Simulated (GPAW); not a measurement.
**Ballistic transport through a Ti chain with CO on top of one atom, from relaxation to T(E)**

Aim: the conductance of a Ti chain with CO on top of one atom after relaxation, and whether geometry, basis or functional moves it most.

Method: GPAW LCAO, PAW setups; relaxation of the junction within the symmetry of its start, lead ends held, in the first sound run; inputs show where later runs differ, in GPAW 26.7.0.

### Step 1. Set-up

The cell holds 19 atoms: 17 Ti, 1 C and 1 O. Its edges and angles: a = 9.000 Å, b = 9.000 Å, c = 39.100 Å, α = 90.0°, β = 90.0°, γ = 90.0°. Regions: left lead, 8 atoms (8 Ti); channel, 3 atoms (1 Ti, 1 C and 1 O); right lead, 8 atoms (8 Ti). Vacuum lies along a and b. The structure is stacked along c, and the current runs across the ab planes.

### Step 2. Relaxation

Transmission follows bond lengths closely, so the atoms between the held lead ends are relaxed first, within whatever symmetry the start has.

run.py

```python
import json
from ase import Atoms
from ase.constraints import FixAtoms
from ase.optimize import BFGS
from gpaw import GPAW, FermiDirac

device = Atoms(
    ['Ti', 'Ti', 'Ti', 'Ti', 'Ti', 'Ti', 'Ti', 'Ti', 'Ti', 'C', 'O', 'Ti', 'Ti', 'Ti', 'Ti', 'Ti', 'Ti', 'Ti', 'Ti'],
    positions=[
        [4.50000, 4.50000, 1.15000],
        [4.50000, 4.50000, 3.45000],
        [4.50000, 4.50000, 5.75000],
        [4.50000, 4.50000, 8.05000],
        [4.50000, 4.50000, 10.35000],
        [4.50000, 4.50000, 12.65000],
        [4.50000, 4.50000, 14.95000],
        [4.50000, 4.50000, 17.25000],
        [4.50000, 4.50000, 19.55000],
        [6.09910, 4.50000, 19.55000],
        [7.25910, 4.50000, 19.55000],
        [4.50000, 4.50000, 21.85000],
        [4.50000, 4.50000, 24.15000],
        [4.50000, 4.50000, 26.45000],
        [4.50000, 4.50000, 28.75000],
        [4.50000, 4.50000, 31.05000],
        [4.50000, 4.50000, 33.35000],
        [4.50000, 4.50000, 35.65000],
        [4.50000, 4.50000, 37.95000]],
    cell=[[9.0, 0.0, 0.0], [0.0, 9.0, 0.0], [0.0, 0.0, 39.1]],
    pbc=True)

device.set_constraint(FixAtoms([0, 1, 2, 3, 4, 5, 6, 12, 13, 14, 15, 16, 17, 18]))
device.calc = GPAW(mode='lcao', basis='dzp', xc='PBE', h=0.18,
                   kpts={'size': (1, 1, 2), 'gamma': True},
                   symmetry={'tolerance': 1e-3, 'extra_ids': [1, 1, 1, 1, 1, 1, 1, 0, 0, 0, 0, 0, 1, 1, 1, 1, 1, 1, 1]},
                   occupations=FermiDirac(0.1), maxiter=250,
                   mixer=dict(beta=0.1, nmaxold=8, weight=100.0),
                   convergence=dict(density=0.0001), txt='relax.txt')
path = []
opt = BFGS(device, maxstep=0.15)
opt.attach(lambda: path.append((device.get_potential_energy(), device.positions.tolist(), device.get_forces().tolist())))
relaxed = bool(opt.run(fmax=0.05, steps=50))
json.dump(dict(relaxed=relaxed, path=path, positions=device.positions.tolist(), moments=device.get_magnetic_moments().tolist(),
               forces=device.get_forces(apply_constraint=False).tolist()), open('result.json', 'w'))
```

Started as:

```sh
> OMP_NUM_THREADS=1 OPENBLAS_NUM_THREADS=1 python run.py
```

Log:

```text
Step          Energy          fmax
BFGS:    0      -61.148098       14.946153
BFGS:    1      -63.126239        5.649590
BFGS:    2      -63.390419        5.826561
BFGS:    3      -63.723063        2.370722
BFGS:    4      -63.820847        1.964311
BFGS:    5      -63.866332        1.240918
BFGS:    6      -64.001931        1.298587
BFGS:    7      -64.181967        2.416103
BFGS:    8      -64.364414        2.895025
BFGS:    9      -64.620130        2.732569
BFGS:   10      -64.927410        2.062280
BFGS:   11      -64.982515        1.283587
BFGS:   12      -65.001806        0.130138
BFGS:   13      -65.003049        0.094252
BFGS:   14      -65.003178        0.057654
BFGS:   15      -64.995392        0.889587
BFGS:   16      -65.003252        0.095514
BFGS:   17      -65.003395        0.064597
BFGS:   18      -65.003388        0.043811
```

Elapsed: 59 min, on 1 thread of Arm Neoverse V1, shared host; peak memory 2 GiB.

This run has no spin polarisation, although Ti can carry a moment.

The steps of the relaxation:

```tsv
step	energy less that of the first step (eV)	largest force (eV/Å)
1	0.0000	14.9461
2	-1.9716	5.6496
3	-2.2331	5.8266
4	-2.5634	2.3707
5	-2.6588	1.9643
6	-2.7040	1.2409
7	-2.8405	1.2986
8	-3.0295	2.4161
9	-3.2137	2.8950
10	-3.4590	2.7326
11	-3.7507	2.0623
12	-3.8182	1.2836
13	-3.8449	0.1301
14	-3.8433	0.0943
15	-3.8431	0.0577
16	-3.8285	0.8896
17	-3.8421	0.0955
18	-3.8431	0.0646
19	-3.8436	0.0438
```

The atoms that moved most (Å):

```tsv
atom	dx	dy	dz	length
Ti8	0.628	0.000	0.237	0.671
Ti12	0.628	0.000	-0.237	0.671
Ti9	-0.616	0.000	0.000	0.616
C10	-0.303	0.000	0.000	0.303
O11	-0.198	0.000	0.000	0.198
```

The relaxation lowered the energy of the cell by 3.84 eV (energies extrapolated to zero smearing; the optimiser's log prints free energies). The largest force left on a free atom is 0.044 eV/Å.

### Step 3. GPAW, dzp

The script solves lead and junction separately, takes H and S in the orbital basis, and joins semi-infinite leads through their self-energies; the dzp basis is the working standard.

This step: GPAW LCAO, PAW setups; Landauer transmission from Green's functions with principal layers (ASE), zero bias (GPAW 26.7.0).

run.py

```python
import json
import numpy as np
from ase import Atoms
from ase.transport.calculators import TransportCalculator
from gpaw import GPAW, FermiDirac
from gpaw.lcao.tools import get_lcao_hamiltonian
from scipy.linalg import eigh

# The junction with lead layers at both ends, along the third cell vector
device = Atoms(
    ['Ti', 'Ti', 'Ti', 'Ti', 'Ti', 'Ti', 'Ti', 'Ti', 'Ti', 'C', 'O', 'Ti', 'Ti', 'Ti', 'Ti', 'Ti', 'Ti', 'Ti', 'Ti'],
    positions=[
        [4.50000, 4.50000, 1.15000],
        [4.50000, 4.50000, 3.45000],
        [4.50000, 4.50000, 5.75000],
        [4.50000, 4.50000, 8.05000],
        [4.50000, 4.50000, 10.35000],
        [4.50000, 4.50000, 12.65000],
        [4.50000, 4.50000, 14.95000],
        [5.12792, 4.50000, 17.48724],
        [3.88386, 4.50000, 19.55000],
        [5.79574, 4.50000, 19.55000],
        [7.06092, 4.50000, 19.55000],
        [5.12792, 4.50000, 21.61276],
        [4.50000, 4.50000, 24.15000],
        [4.50000, 4.50000, 26.45000],
        [4.50000, 4.50000, 28.75000],
        [4.50000, 4.50000, 31.05000],
        [4.50000, 4.50000, 33.35000],
        [4.50000, 4.50000, 35.65000],
        [4.50000, 4.50000, 37.95000]],
    cell=[[9.0, 0.0, 0.0], [0.0, 9.0, 0.0], [0.0, 0.0, 39.1]],
    pbc=True)

# One principal layer of the lead: the first 5 atoms of the device
lead = Atoms(
    ['Ti', 'Ti', 'Ti', 'Ti', 'Ti'],
    positions=[
        [4.50000, 4.50000, 1.15000],
        [4.50000, 4.50000, 3.45000],
        [4.50000, 4.50000, 5.75000],
        [4.50000, 4.50000, 8.05000],
        [4.50000, 4.50000, 10.35000]],
    cell=[[9.0, 0.0, 0.0], [0.0, 9.0, 0.0], [0.0, 0.0, 11.5]],
    pbc=True)

settings = dict(mode='lcao', basis='dzp', xc='PBE', h=0.18,
                occupations=FermiDirac(0.1), maxiter=250,
                mixer=dict(beta=0.1, nmaxold=8, weight=100.0),
                convergence=dict(density=0.0001))
energies = np.arange(-2, 2 + 1e-9, 0.025)
eta = 0.0001
n1, n2 = 1, 1
# k and -k transmit alike, so half of the mesh across the current serves
mesh = [(i, j) for i in range(n1) for j in range(n2) if (i, j) <= (-i % n1, -j % n2)]
weights = np.array([1 if (i, j) == (-i % n1, -j % n2) else 2 for i, j in mesh]) / (n1 * n2)

# [... helper functions left out ...]
fermi_lead = ground_state(lead, (1, 1, 10), 'lead.txt')
fermi_device = ground_state(device, (1, 1, 2), 'device.txt')
# [... loop over the mesh left out, but for ...]
        # Shift the lead onto the potential of the device's first layer
        shift = ((H[:, 0, 0] - H0[:, 0, 0]) / S0[0, 0]).real.mean()
# [...]
kT = 8.617333e-5 * 300
bias = [0.1, 0.2, 0.5, 1.0, 1.5, 2.0]
# [... integrals and printing left out ...]
```

Log:

```text
basis functions: device 519, principal layer 145
Fermi level: lead -2.0137 eV, device -1.9945 eV; lead shifted by -0.0046 eV
largest coupling past the next layer 1.94e-07 eV, largest misfit of the first layer 0.018 eV
  E-E_F (eV)   T (one spin)  [channel counts left out]
    -2.000    5.9343e-02
    -1.975    6.2835e-02
    -1.950    6.6402e-02
    -1.925    7.0047e-02
    -1.900    7.3782e-02
    -1.875    7.7637e-02
    -1.850    8.1658e-02
    -1.825    8.5916e-02
    -1.800    9.0509e-02
    -1.775    9.5564e-02
    -1.750    1.0124e-01
    -1.725    1.0774e-01
    -1.700    1.1530e-01
    -1.675    1.2418e-01
    -1.650    1.3469e-01
    -1.625    1.4715e-01
[...]
1.825    1.6296e+00
     1.850    1.4369e+00
     1.875    1.2452e+00
     1.900    1.1162e+00
     1.925    1.0783e+00
     1.950    1.0509e+00
     1.975    1.0384e+00
     2.000    1.0331e+00
conductance at 300 K: 1.9151 G0 a cell; thermopower -15.88 uV/K
current from the zero-bias T(E) at 0.1 V: 14.764 uA
current from the zero-bias T(E) at 0.2 V: 29.21 uA
current from the zero-bias T(E) at 0.5 V: 70.998 uA
current from the zero-bias T(E) at 1.0 V: 147.01 uA
current from the zero-bias T(E) at 1.5 V: 218.66 uA
current from the zero-bias T(E) at 2.0 V: 281.19 uA
```

Elapsed: 7.1 min, on 1 thread; peak memory 2.2 GiB.

This step gave:

```
conductance                                    : 1.915 G₀
largest coupling past the next principal layer : 1.94e-7 eV
largest misfit of the first principal layer    : 0.01786 eV
shift that aligns the lead                     : -0.004568 eV
basis functions of the junction                : 519
basis functions of a principal layer           : 145
transmission at the Fermi level (one spin)     : 1.963
```

One spin. Table of transmission, zone mean by energy, zero at the Fermi level:

energy (eV), transmission, zone mean and a bar:
```
   -2.000       0.06 
   -1.800       0.09 
   -1.600       0.16 #
   -1.400       0.37 ###
   -1.200       0.58 ######
   -1.000       1.62 #################
   -0.800       0.91 #########
   -0.600       0.96 ##########
   -0.400       1.62 #################
   -0.375       1.89 ####################
   -0.200       1.10 ###########
    0.000       1.96 ####################
    0.200       2.45 ##########################
    0.400       2.65 ############################
    0.600       2.68 ############################
    0.725       2.87 ##############################
    0.800       2.48 ##########################
    0.925       2.28 ########################
    1.000       1.89 ###################
    1.200       1.48 ###############
    1.350       2.22 #######################
    1.400       1.10 ###########
    1.600       1.13 ###########
    1.800       1.37 ##############
    1.825       1.63 #################
    2.000       1.03 ##########
```

Not self-consistent under bias; the bias window is split evenly. The current through one cell, from the zero-bias transmission by bias:

```tsv
bias (V)	current through one cell, from the zero-bias transmission (μA)
0.100	14.8
0.200	29.2
0.500	71.0
1.000	147
1.500	219
2.000	281
```

Transmission of the three most open eigenchannels against energy, zero at the Fermi level:

```tsv
energy (eV)	channel 1	channel 2	channel 3
-2.000	0.0593	5.8e-7	0
-1.900	0.0738	5.8e-7	0
-1.800	0.0905	5.6e-7	0
-1.700	0.115	5.5e-7	0
-1.600	0.162	5.4e-7	0
-1.500	0.248	5.4e-7	0
-1.400	0.369	5.4e-7	7.8e-12
-1.300	0.505	0.0101	4.2e-4
-1.200	0.541	0.0269	0.00764
-1.100	0.543	0.0700	0.0337
-1.000	0.990	0.564	0.0455
-0.900	0.624	0.255	0.0861
-0.800	0.658	0.143	0.104
-0.700	0.673	0.127	0.113
-0.600	0.681	0.147	0.120
-0.500	0.689	0.232	0.131
-0.400	0.732	0.702	0.149
-0.300	0.726	0.185	0.0794
-0.200	0.767	0.264	0.0599
-0.100	0.824	0.493	0.0441
0.000	0.979	0.888	0.0965
0.100	0.989	0.961	0.173
0.200	0.971	0.917	0.275
0.300	0.981	0.705	0.385
0.400	0.987	0.510	0.448
0.500	0.985	0.729	0.480
0.600	0.977	0.767	0.594
0.700	0.964	0.903	0.710
0.800	0.918	0.712	0.630
0.900	0.918	0.909	0.213
1.000	0.965	0.631	0.205
1.100	0.992	0.282	0.226
1.200	0.998	0.252	0.197
1.300	0.996	0.387	0.281
1.400	0.678	0.315	0.0750
1.500	0.498	0.151	0.00640
1.600	0.953	0.177	3.6e-7
1.700	0.471	0.190	3.2e-7
1.800	0.760	0.615	3.6e-7
1.900	0.847	0.269	3.3e-7
2.000	0.967	0.0659	3.1e-7
```

Couplings past the next layer reach 1.9e-7 eV, small enough to drop; the matrix elements of the cell's first layer differ from the bulk lead's by up to 0.018 eV. That layer keeps its own values in the calculation, and only beyond it is the lead taken as perfect. The Fermi levels of lead and junction count from different zeros of potential, one for each periodic cell; with both set to zero, the small remaining shift is what aligns them. By hand: G = 1.915 × 77.48 μS = 148 μS, a resistance of 6.74 kΩ; at 0.1 V a linear junction would pass 14.8 μA, and the integral over the bias window gives 14.8 μA.

### Step 4. Single-zeta polarised basis

The second zeta is dropped, the polarisation orbitals stay.

Changes to run.py since step 3:

```diff
@@ -46,3 +46,3 @@
 
-settings = dict(mode='lcao', basis='dzp', xc='PBE', h=0.18,
+settings = dict(mode='lcao', basis='szp(dzp)', xc='PBE', h=0.18,
                 occupations=FermiDirac(0.1), maxiter=250,
```

Log:

```text
basis functions: device 290, principal layer 80
Fermi level: lead -1.8840 eV, device -1.8464 eV; lead shifted by 0.0040 eV
largest coupling past the next layer 2.02e-07 eV, largest misfit of the first layer 0.037 eV
  E-E_F (eV)   T (one spin)  [channel counts left out]
    -2.000    1.3896e-02
    -1.975    1.3571e-02
    -1.950    1.3164e-02
    -1.925    1.2696e-02
    -1.900    1.2197e-02
    -1.875    1.1707e-02
    -1.850    1.1269e-02
    -1.825    1.0936e-02
    -1.800    1.0770e-02
    -1.775    1.0846e-02
    -1.750    1.1259e-02
    -1.725    1.2140e-02
    -1.700    1.3673e-02
    -1.675    1.6126e-02
    -1.650    1.9884e-02
    -1.625    2.5492e-02
[...]
1.825    1.2145e+00
     1.850    1.1421e+00
     1.875    1.1001e+00
     1.900    1.0761e+00
     1.925    1.0621e+00
     1.950    1.0532e+00
     1.975    1.0463e+00
     2.000    1.0395e+00
conductance at 300 K: 1.9073 G0 a cell; thermopower -14.24 uV/K
current from the zero-bias T(E) at 0.1 V: 14.73 uA
current from the zero-bias T(E) at 0.2 V: 29.234 uA
current from the zero-bias T(E) at 0.5 V: 72.422 uA
current from the zero-bias T(E) at 1.0 V: 150.69 uA
current from the zero-bias T(E) at 1.5 V: 213.81 uA
current from the zero-bias T(E) at 2.0 V: 275.81 uA
```

Elapsed: 4.3 min, on 1 thread; peak memory 2.1 GiB.

This step gave:

```yaml
conductance: 1.907 G₀
largest_coupling_past_the_next_principal_layer: 2.02e-7 eV
largest_misfit_of_the_first_principal_layer: 0.03660 eV
shift_that_aligns_the_lead: 0.003963 eV
basis_functions_of_the_junction: 290
basis_functions_of_a_principal_layer: 80
transmission_at_the_fermi_level_one_spin: 1.929
```

One spin. Transmission, zone mean against energy, zero at the Fermi level:

```tsv
energy (eV)	transmission, zone mean
-2.000	0.0139
-1.800	0.0108
-1.600	0.0337
-1.400	0.292
-1.200	0.644
-1.000	1.73
-0.800	0.943
-0.600	0.977
-0.400	1.38
-0.350	1.95
-0.200	1.20
0.000	1.93
0.200	2.49
0.375	2.78
0.400	2.77
0.600	2.31
0.775	2.65
0.800	2.60
1.000	1.50
1.200	1.48
1.275	2.11
1.400	0.694
1.600	1.31
1.800	1.34
2.000	1.04
```

Not self-consistent under bias; the bias window is split evenly. Table of current through one cell, from the zero-bias transmission by bias:

```tsv
bias (V)	current through one cell, from the zero-bias transmission (μA)
0.100	14.7
0.200	29.2
0.500	72.4
1.000	151
1.500	214
2.000	276
```

Table of transmission of the three most open eigenchannels by energy, zero at the Fermi level:

```tsv
energy (eV)	channel 1	channel 2	channel 3
-2.000	0.0139	5.1e-8	0
-1.900	0.0122	1.6e-11	0
-1.800	0.0108	9.2e-8	0
-1.700	0.0137	2.6e-7	0
-1.600	0.0337	1.3e-7	0
-1.500	0.113	6.0e-9	0
-1.400	0.292	1.2e-8	6.9e-12
-1.300	0.533	0.00965	6.2e-6
-1.200	0.614	0.0264	0.00317
-1.100	0.609	0.0596	0.0306
-1.000	0.902	0.730	0.0841
-0.900	0.735	0.189	0.0991
-0.800	0.715	0.118	0.106
-0.700	0.707	0.115	0.111
-0.600	0.710	0.127	0.125
-0.500	0.725	0.179	0.138
-0.400	0.747	0.429	0.160
-0.300	0.782	0.217	0.205
-0.200	0.834	0.297	0.0643
-0.100	0.902	0.496	0.0515
0.000	0.962	0.849	0.111
0.100	0.970	0.964	0.205
0.200	0.990	0.972	0.332
0.300	0.978	0.905	0.470
0.400	0.979	0.575	0.500
0.500	0.968	0.744	0.419
0.600	0.932	0.685	0.463
0.700	0.890	0.765	0.397
0.800	0.929	0.812	0.708
0.900	0.965	0.696	0.188
1.000	0.989	0.270	0.186
1.100	0.998	0.200	0.166
1.200	0.997	0.249	0.216
1.300	0.954	0.236	0.233
1.400	0.372	0.308	0.0117
1.500	0.567	0.189	7.0e-7
1.600	0.983	0.323	7.4e-7
1.700	0.570	0	0
1.800	0.786	0.549	9.6e-7
1.900	0.930	0.146	1.0e-6
2.000	0.994	0.0452	1.0e-6
```

The conductance, 1.91 G₀, lies 0.4 % below that of the dzp run.

### Step 5. Minimal basis

One function for each valence shell of the setup, as for a first survey of a large system.

Changes to run.py since step 4:

```diff
@@ -46,3 +46,3 @@
 
-settings = dict(mode='lcao', basis='szp(dzp)', xc='PBE', h=0.18,
+settings = dict(mode='lcao', basis='sz(dzp)', xc='PBE', h=0.18,
                 occupations=FermiDirac(0.1), maxiter=250,
```

Log:

```text
basis functions: device 229, principal layer 65
Fermi level: lead -1.7016 eV, device -1.7205 eV; lead shifted by -0.0030 eV
largest coupling past the next layer 2.15e-07 eV, largest misfit of the first layer 0.015 eV
  E-E_F (eV)   T (one spin)  channels
    -2.000    1.4408e-02    1.0000
    -1.975    1.8488e-02    1.0000
    -1.950    2.3236e-02    1.0000
[...]
1.975    1.0857e+00    2.0000
     2.000    1.0629e+00    2.0000
conductance at 300 K: 1.7538 G0 a cell; thermopower -15.32 uV/K
current from the zero-bias T(E) at 0.1 V: 13.618 uA
current from the zero-bias T(E) at 0.2 V: 27.372 uA
current from the zero-bias T(E) at 0.5 V: 69.824 uA
current from the zero-bias T(E) at 1.0 V: 146.66 uA
current from the zero-bias T(E) at 1.5 V: 206.77 uA
current from the zero-bias T(E) at 2.0 V: 270.5 uA
```

It took 2.8 min on 1 thread; peak memory 2 GiB.

This step gave:

| Property | Result |
| --- | --- |
| conductance | 1.754 G₀ |
| largest coupling past the next principal layer | 2.15e-7 eV |
| largest misfit of the first principal layer | 0.01537 eV |
| shift that aligns the lead | -0.003010 eV |
| basis functions of the junction | 229 |
| basis functions of a principal layer | 65 |
| transmission at the Fermi level (one spin) | 1.739 |
| open channels of the lead at the Fermi level (one spin) | 4 |

The conductance, 1.75 G₀, lies 8.4 % below that of the dzp run.

### Step 6. LDA in the dzp basis: xc = "LDA"

Back in the dzp basis, the functional changes from PBE to LDA, to set the spread between functionals beside that between bases.

Changes to run.py since step 5:

```diff
@@ -46,3 +46,3 @@
 
-settings = dict(mode='lcao', basis='sz(dzp)', xc='PBE', h=0.18,
+settings = dict(mode='lcao', basis='dzp', xc='LDA', h=0.18,
                 occupations=FermiDirac(0.1), maxiter=250,
```

Log:

```text
basis functions: device 519, principal layer 145
Fermi level: lead -2.2256 eV, device -2.2115 eV; lead shifted by 0.0011 eV
largest coupling past the next layer 2.50e-07 eV, largest misfit of the first layer 0.033 eV
  E-E_F (eV)   T (one spin)  [channel counts left out]
    -2.000    8.4061e-02
    -1.975    8.9911e-02
    -1.950    9.6017e-02
[...]
1.975    1.0376e+00
     2.000    1.0306e+00
conductance at 300 K: 1.9292 G0 a cell; thermopower -13.28 uV/K
current from the zero-bias T(E) at 0.1 V: 14.971 uA
current from the zero-bias T(E) at 0.2 V: 29.9 uA
current from the zero-bias T(E) at 0.5 V: 73.054 uA
current from the zero-bias T(E) at 1.0 V: 150.54 uA
current from the zero-bias T(E) at 1.5 V: 222.04 uA
current from the zero-bias T(E) at 2.0 V: 284.6 uA
```

It took 6.3 min on 1 thread; peak memory 2.2 GiB.

Numbers from this step:

```yaml
conductance: 1.929 G₀
largest_coupling_past_the_next_principal_layer: 2.50e-7 eV
largest_misfit_of_the_first_principal_layer: 0.03317 eV
shift_that_aligns_the_lead: 0.001070 eV
basis_functions_of_the_junction: 519
basis_functions_of_a_principal_layer: 145
transmission_at_the_fermi_level_one_spin: 1.909
```

The conductance, 1.93 G₀, lies 0.7 % above that of the dzp run.

[end of part 1 of 2]

[Logs are printed without paths, hosts, clocks, repeated set-up lines and the standing remarks that a program may print on its own settings, such as how far it seeks lower states.]

[Hosts, paths, dates, database ids (printed as entryN), source tags and the programs' standing remarks are cut or masked in the printed files.]
